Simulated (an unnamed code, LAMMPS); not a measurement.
# Glassy B2O3 (100 atoms) under strain, part 3 of 5

How stiff is glassy B2O3 (100 atoms), and how do its levels respond to strain?

unnamed code; Kohn-Sham DFT, PBE, PAW (set soft_2), plane waves.

The cell: 40 B and 60 O. The quench rate of 100 K/ps is orders of magnitude faster than experiment. The starting topology of bonds comes from the classical model. The Brillouin zone is sampled at Γ only.

So far. Step 2 (Single point at the start): The r.m.s. force at the start is 0.90 eV/Å. Step 3 (Cell and atoms relaxed): The relaxation converged after 47 steps, with a largest force component of 0.028 eV/Å.

### Step 4. Single point at the relaxed geometry

One more single point at the end of the walk gives the fuller output and checks the residual forces.

input.yaml

```yaml
crystal:
  lattice:
    - [9.98064, 0.2611, 0.31525]
    - [0.2611, 10.64947, -0.12044]
    - [0.31525, -0.12044, 10.84364]
  atoms:
    - { symbol: B, position: [0.5567, 0.44346, 0.67608] }
    - { symbol: B, position: [0.34637, 0.4387, 0.81326] }
    - { symbol: B, position: [0.2998, 0.90858, 0.76524] }
    - { symbol: B, position: [0.25252, 0.67423, 0.78474] }
    - { symbol: B, position: [0.02474, 0.36947, 0.62615] }
    - { symbol: B, position: [0.34707, 0.84967, 0.071] }
    [... 88 atom lines left out ...]
    - { symbol: O, position: [0.31264, 0.56519, 0.82286] }
    - { symbol: O, position: [0.13162, 0.68259, 0.73197] }
    - { symbol: O, position: [0.47498, 0.28542, 0.3933] }
    - { symbol: O, position: [0.7771, 0.75675, 0.14513] }
    - { symbol: O, position: [0.42288, 0.73541, 0.54134] }
    - { symbol: O, position: [0.98921, 0.50968, 0.13146] }
kpoints:
  mp_grid: { grid: [1, 1, 1] }
hamiltonian:
  xc: pbe
scf:
  occupations: { method: fixed }
output:
  forces: true
  stress: true
  populations: intrinsic
  dos:
    method: { smearing: { sigma: 0.15 } }
    de: 0.1
    projected: { site_lists: { B: [B], O: [O] } }
  eigenvalues: true
  write_density: true
  write_potential: true
  volumetric_format: npy
  elf: true
```

The run is started by

```bash
$ dft run input.yaml --threads 4 --pin off --max-ram 8192MiB --backend cpu --events-out ev --progress --plain --runs-dir out
```

Numbers of over 12 decimals in the logs are rounded to 6 here.

The program printed:

```text
[...]
Crystal: 100 atoms, lattice volume = 1150.592 Å³
Basis set: ecut = 420 eV, 22461 PW (Γ), exchange–correlation on 144×144×150 points (8 copies of the dense FFT grid, shifted against one another)
Bands: 340, of which v1, the nominal top of the filled ones, is band 240 counted from 1 (239 counted from 0)
Symmetry: 1 space group operations
[...]
k-points: 1
[...]
SCF iter   1: F=—  HF=-40366.843050 eV  |F-HF|=—  |Δ(HF+E_count)|=         —  Δρ=3.59e-3  dr2=1.24e-1  ethr=1.77e-3  ⟨swp⟩=5.0  Hψ=1168  notcnv=0  defer=96
[...]
SCF iter   9: F=-40366.865248 eV  HF=-40366.865248 eV  |F-HF|=8.51e-9  |Δ(HF+E_count)|=   1.43e-8  Δρ=8.54e-7  dr2=8.60e-9  ethr=2.08e-11  ⟨swp⟩=8.0  Hψ=1749  notcnv=0
SCF 1 converged in 9 iterations: F = -40366.865248 eV  dr2 = 8.60e-9
[...]
SCF converged after 9 iterations
Free energy (F): -40366.865248 eV
[...]
Internal energy: -40366.865248 eV  (E = F + TS)
E sigma→0 (E₀):  -40366.865248 eV
Fermi energy:    0.999727 eV
[...]
--- Forces (eV/Å), atoms counted from 1 ---
  atom   1  B      0.00382185    -0.00908813    -0.00133616
  atom   2  B      0.01015006    -0.00724547    -0.00883520
  atom   3  B     -0.00205377    -0.00403486     0.00256421
  atom   4  B     -0.00063986    -0.00251085     0.00157074
  atom   5  B     -0.00589096    -0.00448994     0.00765143
  atom   6  B     -0.00165817    -0.00570455    -0.00187377
  atom   7  B     -0.00220590    -0.00072401     0.00045427
  atom   8  B      0.00409171    -0.00581636     0.00037618
  atom   9  B     -0.00616665    -0.00432942    -0.00712884
  atom  10  B     -0.00090000     0.00173239    -0.00166667
  atom  11  B      0.00143423    -0.00464840    -0.00457500
  atom  12  B     -0.00275493     0.00133694    -0.00464728
  atom  13  B      0.00259205    -0.00197064     0.00204807
  atom  14  B      0.00680557     0.00003238    -0.00338256
[...]
atom  99  O      0.00077497     0.00697629    -0.00566998
  atom 100  O      0.00075318     0.00007364     0.00061465
  max |Σ_I F_I| component: 1.26e-5 eV/Å
--- Stress (GPa, compression-positive) ---
        0.008733       0.013391       0.020996
        0.013392       0.037743      -0.012127
        0.021010      -0.012130       0.028087
  P = ⅓ Tr σ = 0.0249 GPa (0.249 kbar)
--- Band table (eV) ---
[...]
--- intrinsic populations: 100 sites ---
  site symbol       q [e]
     0      B      2.3303
     1      B      2.3383
     2      B      2.3533
[...]
99      O      6.4457
  spilling = 0.000000 (of n_electrons = 480.000000)
```

It took 22 s on 4 threads of Arm Neoverse V1, shared host; peak memory 1.3 GiB; 80 s of CPU time.

Read from the output:

```yaml
free_energy: -40366.8652 eV
free_energy_per_atom: -403.6687 eV/atom
scf_cycles: 9
pressure: 0.02485 GPa
r_m_s_force_component: 0.00592 eV/Å
longest_force: 0.03095 eV/Å
fermi_energy: 0.9997 eV
spacing_of_highest_filled_and_lowest_empty_level: 5.596 eV
```

Intrinsic-atomic-orbital charges by element:

```tsv
element	coordination	atoms	mean charge (e)	spread	least	most
B	all	40	0.654	0.0142	0.627	0.688
O	all	60	-0.436	0.0134	-0.457	-0.399
```

States in the cell by windows of 1 eV, zero at the Fermi level; the larger projections on atomic orbitals stand beside the total:

```tsv
from (eV)	to (eV)	total	O p	B p
-14	-10	0.0	0.0	0.0
-10	-9	12.8	9.4	0.6
-9	-8	24.6	17.6	2.3
-8	-7	31.3	21.6	6.4
-7	-6	37.7	25.7	10.3
-6	-5	14.1	9.7	4.0
-5	-4	20.9	14.1	5.8
-4	-3	37.5	27.6	8.3
-3	-2	46.9	39.2	5.2
-2	-1	73.6	68.6	2.6
-1	0	59.3	57.1	0.8
0	1	1.3	1.3	0.0
1	5	0.0	0.0	0.0
```

With fixed occupations the program's Fermi level is the highest filled level; weight inside the gap is the broadening of levels at its edges.

Between -21 and -14 eV lie 120 more states.

The levels nearest the highest filled one (over half full), pooled over k-points and spins:

```tsv
level less the highest filled one (eV)	occupation
-0.265	2
-0.234	2
-0.198	2
-0.160	2
-0.102	2
0	2
5.60	0
5.78	0
5.86	0
5.93	0
6.06	0
6.10	0
```

ELF in the bc plane at fractional x = 0.566, with atoms of B and O within 0.2 Å of it. It is the smooth field of the valence electrons, not physical close to the nuclei.

Ten even steps from '_' (0.00) to '@' (0.87), each cell a mean:
```
@@%%**%%@@++____....______________::**%%@@%%==__..==++++::--
%%%%##%%%%++..__________________--##@@****%%++::==%%@@@@++::
++######**--..__________________==@@@@%%%%@@++==%%%%##@@%%--
..::::::....________::----::____..++######++..--@@@@%%@@##--
__________________::==++++==::______....--==--::==**####==..
__________________::==++****==::______--##@@@@##--......____
__..::--::..________..--==--::--::__..**@@****@@##..________
::**%%%%%%**::______..--::__..****--..++@@##%%@@%%::________
++%%##++%%@@++..____::==--::++@@%%##==--##%%%%##==..______..
**@@%%##@@@@**..____..--::--**%%@@@@##------::..__________..
++%%@@@@@@##--____________..++%%@@%%**--::....____________..
..==****++::________________..==++==..__......______________
______________::==--..______________________________________
____________::++##**--______________________________________
....________..++####==..______..::::..______________________
::::--====--::--****--________--++**++--__________________..
..::**%%%%%%##::..--==--::..::**##%%##++::__________....::--
....%%@@##%%@@--::%%@@%%##++--**####**==..______..--++**####
++::##@@%%%%##--**@@****@@##..::==::..__________::**%%@@@@@@
++::==**##**--..**@@%%##@@**..==**==::__________..**%%@@@@%%
::____..::..____==%%@@%%++::**@@@@%%##==..________::**%%%%**
________________..--++--__::%%@@##%%%%**::..________..::::..
..==****==..______________--%%@@@@%%##==--::..______________
**%%@@@@%%--______________::++**++----++##++::______..::::--
```
Columns run along b (10.7 Å), rows up along c (10.8 Å). Atoms in or near the plane, at fractional coordinates: B at (0.44, 0.68), B at (0.48, 0.20), B at (0.75, 0.83), B at (0.03, 0.26), B at (0.26, 0.28), O at (0.08, 0.96), O at (0.36, 0.20), O at (0.66, 0.92), O at (0.72, 0.71), O at (0.10, 0.62).

Valence density in the bc plane at fractional x = 0.566, with atoms of B and O within 0.2 Å of it. It is the smooth field of the valence electrons, not physical close to the nuclei.

Ten steps, logarithmic in the rise over the least value, from '_' (0.0 e/Å³) to '@' (6.3 e/Å³), each cell a mean:
```
**%%@@@@**--....______________....--++####++--..::--======++
**%%@@%%**--....________________..==##@@@@##++--==**##**++++
==++**++==::..__________________..==##@@@@##++++**%%@@%%**==
::::::::::....______........____..::==++****==++**%%%%##++--
____........______..::----::..____....::==++++++++++++==--..
____........______..--======--....__..--++####**==::::....__
..::::--::..______..::==++++==--::..::==##@@@@##==..________
::==**##**--..____..::==++====++==----==##@@@@##==..______..
--**@@@@%%++::..__..::--==++++****++====++****==::________..
--**@@@@%%++::______..::--==++####**++==------..__________..
::==++**++--..__________..::--++++++--::::::....____________
__..::::::..______________....::::::..........______________
______________........________....__________________________
____________..::----::..____________________________________
............::--====--..______........______________________
::::----------==++==--........::----::..________________..::
====++**##****++==++==--::::::======--..____________..::--==
++==**%%@@%%##++++**##**++====++++==--..__________::--==++++
++==++##%%##++==++%%@@@@##**======--::..________..::++######
==----======--::==##@@@@##**++++++==::..________..::++####**
::..........__..::==****====++##%%##==::..________..--====--
..__..____________..::::::--++%%@@%%**--::....______........
::::----::________________::==**##**++==--::..________......
==**##**==::..____________..::--======++==--::..__....::::--
```
Columns run along b (10.7 Å), rows up along c (10.8 Å). Atoms in or near the plane, at fractional coordinates: B at (0.44, 0.68), B at (0.48, 0.20), B at (0.75, 0.83), B at (0.03, 0.26), B at (0.26, 0.28), O at (0.08, 0.96), O at (0.36, 0.20), O at (0.66, 0.92), O at (0.72, 0.71), O at (0.10, 0.62).

Filled and empty levels are parted by 5.60 eV (at Γ alone); a semilocal functional tends to put such gaps too low. In a disordered cell it changes from sample to sample, and tail or defect levels can set it. Mean intrinsic-atomic-orbital charges: B +0.65, O -0.44 e. The largest share in the top eV of filled states is O p (97 % of the projected weight), and in the lowest eV of empty states B p (77 % of the projected weight).

### Step 5. Volume -3 %

The relaxed cell is scaled evenly and the atoms are relaxed again; the stress at the end gives one point of P(V).

input.yaml, the sections that differ from step 4:

```yaml
crystal:
  lattice:
    - [9.87982, 0.25846, 0.31207]
    - [0.25846, 10.54189, -0.11922]
    - [0.31207, -0.11922, 10.7341]
  atoms:
    [... the 100 atom lines of step 4 ...]
output:
  forces: true
  eigenvalues: true
  stress: true
relax:
  f_tol: 0.05
  max_steps: 70
# kpoints, hamiltonian, scf: as in step 4
```

The program printed:

```text
Warning: output.stress: scf.convergence.dr2_threshold = 1e-7 eV (the SCF's general default) is looser than the 1e-8 eV advised for a printed stress (1e-10 eV for each atom of the cell: 100). What an SCF threshold leaves in a stress goes as its square root, and in the free energy as the threshold itself, and one threshold admits the most on a small cell: [...]
[...]
Crystal: 100 atoms, lattice volume = 1116.074 Å³
Basis set: ecut = 420 eV, 21837 PW (Γ), exchange–correlation on 144×144×144 points (8 copies of the dense FFT grid, shifted against one another)
Bands: 340, of which v1, the nominal top of the filled ones, is band 240 counted from 1 (239 counted from 0)
Symmetry: 1 space group operations
[...]
k-points: 1
[...]
SCF iter   1: F=—  HF=-40366.279875 eV  |F-HF|=—  |Δ(HF+E_count)|=         —  Δρ=3.73e-3  dr2=1.26e-1  ethr=1.77e-3  ⟨swp⟩=5.0  Hψ=1172  notcnv=0  defer=96
[...]
SCF iter   5: F=—  HF=-40366.301948 eV  |F-HF|=—  |Δ(HF+E_count)|=   5.36e-5  Δρ=9.04e-5  dr2=7.13e-5  ethr=7.52e-8  ⟨swp⟩=2.0  Hψ=520  notcnv=0  defer=98
SCF iter   6: F=-40366.301960 eV  HF=-40366.301958 eV  |F-HF|=1.77e-6  |Δ(HF+E_count)|=   9.61e-6  Δρ=2.33e-5  dr2=4.75e-6  ethr=1.30e-8  ⟨swp⟩=19.0  Hψ=2438  notcnv=0
SCF 1 converged in 6 iterations: F = -40366.301960 eV  dr2 = 4.75e-6
[...]
relax step   1: F+E_penalty+E_count = -40366.30195974 eV  Δ(F+E_penalty+E_count) = +0.000e0 eV  max|allowed force component| = 5.012e-1 eV/Å  Δτ_max = 0.0000 Å  (6 SCF iters, dr2 threshold 6.25e-5 eV, accepted)
[...]
relax step   2: F+E_penalty+E_count = -40366.56525356 eV  Δ(F+E_penalty+E_count) = -2.633e-1 eV  max|allowed force component| = 3.419e-1 eV/Å  Δτ_max = 0.0563 Å  (6 SCF iters, dr2 threshold 1.57e-5 eV, accepted)
[...]
relax step   3: F+E_penalty+E_count = -40366.66405177 eV  Δ(F+E_penalty+E_count) = -9.880e-2 eV  max|allowed force component| = 1.461e-1 eV/Å  Δτ_max = 0.0510 Å  (6 SCF iters, dr2 threshold 7.31e-6 eV, accepted)
relax step   4: F+E_penalty+E_count = -40366.70719242 eV  Δ(F+E_penalty+E_count) = -4.314e-2 eV  max|allowed force component| = 1.915e-1 eV/Å  Δτ_max = 0.2000 Å  (7 SCF iters, dr2 threshold 3.90e-6 eV, accepted)
relax step   5: F+E_penalty+E_count = -40366.72157111 eV  Δ(F+E_penalty+E_count) = -1.438e-2 eV  max|allowed force component| = 9.838e-2 eV/Å  Δτ_max = 0.2000 Å  (7 SCF iters, dr2 threshold 6.70e-6 eV, accepted)
relax step   6: F+E_penalty+E_count = -40366.72222617 eV  Δ(F+E_penalty+E_count) = -6.551e-4 eV  max|allowed force component| = 1.661e-1 eV/Å  Δτ_max = 0.2000 Å  (7 SCF iters, dr2 threshold 2.55e-6 eV, accepted)
relax step   7: F+E_penalty+E_count = -40366.73261058 eV  Δ(F+E_penalty+E_count) = -1.038e-2 eV  max|allowed force component| = 2.119e-2 eV/Å  Δτ_max = 0.0779 Å  (6 SCF iters, dr2 threshold 7.28e-6 eV, accepted)
[...]
relax step   8: F+E_penalty+E_count = -40366.73261155 eV  Δ(F+E_penalty+E_count) = -9.775e-7 eV  max|allowed force component| = 2.111e-2 eV/Å  Δτ_max = 0.0000 Å  (4 SCF iters, accepted)
SCF converged after 4 iterations
Free energy (F): -40366.732612 eV
[...]
Internal energy: -40366.732612 eV  (E = F + TS)
E sigma→0 (E₀):  -40366.732612 eV
Fermi energy:    1.275068 eV
[...]
Σ components = -40366.732612   (vs F -40366.732612, Δ=0.00e0)
--- Forces (eV/Å), atoms counted from 1 ---
  atom   1  B     -0.00143829    -0.00198570     0.00519067
  atom   2  B     -0.00459188     0.00265150     0.00466716
  atom   3  B      0.00104730    -0.00344068    -0.00480120
  atom   4  B      0.00455315    -0.00125255    -0.00300786
[...]
atom 100  O     -0.00195243     0.00350776    -0.00472228
  max |Σ_I F_I| component: 1.25e-5 eV/Å
--- Stress (GPa, compression-positive) ---
        1.361765       0.139449       0.036017
        0.139451       1.468664      -0.101297
        0.036028      -0.101304       1.153882
  P = ⅓ Tr σ = 1.3281 GPa (13.281 kbar)
--- Band table (eV) ---
[...]
--- Relaxed structure (8 steps of the walk, 8 accepted, 0 SCFs on fresh bases) ---
  F+E_penalty+E_count = -40366.73261155 eV   max|allowed force component| = 2.111e-2 eV/Å
  atoms:
    - { symbol: B, position: [0.566815, 0.442710, 0.673844] }
    - { symbol: B, position: [0.354737, 0.432985, 0.810484] }
    - { symbol: B, position: [0.300558, 0.904867, 0.766986] }
    - { symbol: B, position: [0.252665, 0.669163, 0.784985] }
[...]
- { symbol: O, position: [0.987554, 0.507009, 0.133347] }
```

Wall time 100 s (4 threads); peak memory 1.3 GiB.

The program notes that the SCF threshold is loose for the stress.

The relaxation converged after 8 steps, 0.431 eV below its start, with a largest force component of 0.021 eV/Å.

Volume -3 %: the energy stands 0.133 eV above that of the reference, at a pressure of 1.33 GPa.

### Step 6. Volume +3 %

The relaxed cell is scaled to another volume.

Input and log are left out; they have the form of those shown for this kind of step.

Run time: 91 s. Hardware: 4 threads of Arm Neoverse V1, shared host; peak memory 1.4 GiB.

The relaxation converged after 7 steps, 0.359 eV below its start, with a largest force component of 0.027 eV/Å.

Volume +3 %: the energy stands 0.151 eV above that of the reference, at a pressure of -1.44 GPa.

### Step 7. Volume -6 %

The relaxed cell is scaled to another volume.

Input and log are left out; they have the form of those shown for this kind of step.

It took 2 min on 4 threads of Arm Neoverse V1, shared host; peak memory 1.3 GiB.

The relaxation converged after 9 steps, 1.85 eV below its start, with a largest force component of 0.018 eV/Å.

Volume -6 %: the energy stands 0.545 eV above that of the reference, at a pressure of 2.57 GPa.

### Step 8. Volume +6 %

The relaxed cell is scaled to another volume.

Input and log are left out; they have the form of those shown for this kind of step.

It took 96 s on 4 threads of Arm Neoverse V1, shared host; peak memory 1.4 GiB; 5.7 min of CPU time.

The relaxation converged after 6 steps, 1.35 eV below its start, with a largest force component of 0.043 eV/Å.

Volume +6 %: the energy stands 0.617 eV above that of the reference, at a pressure of -2.88 GPa.

[end of part 3 of 5]

[Logs are printed without paths, hosts, clocks, repeated set-up lines and the standing remarks that a program may print on its own settings, such as how far it seeks lower states.]

[Hosts, paths, dates, database ids (printed as entryN), source tags and the programs' standing remarks are cut or masked in the printed files.]
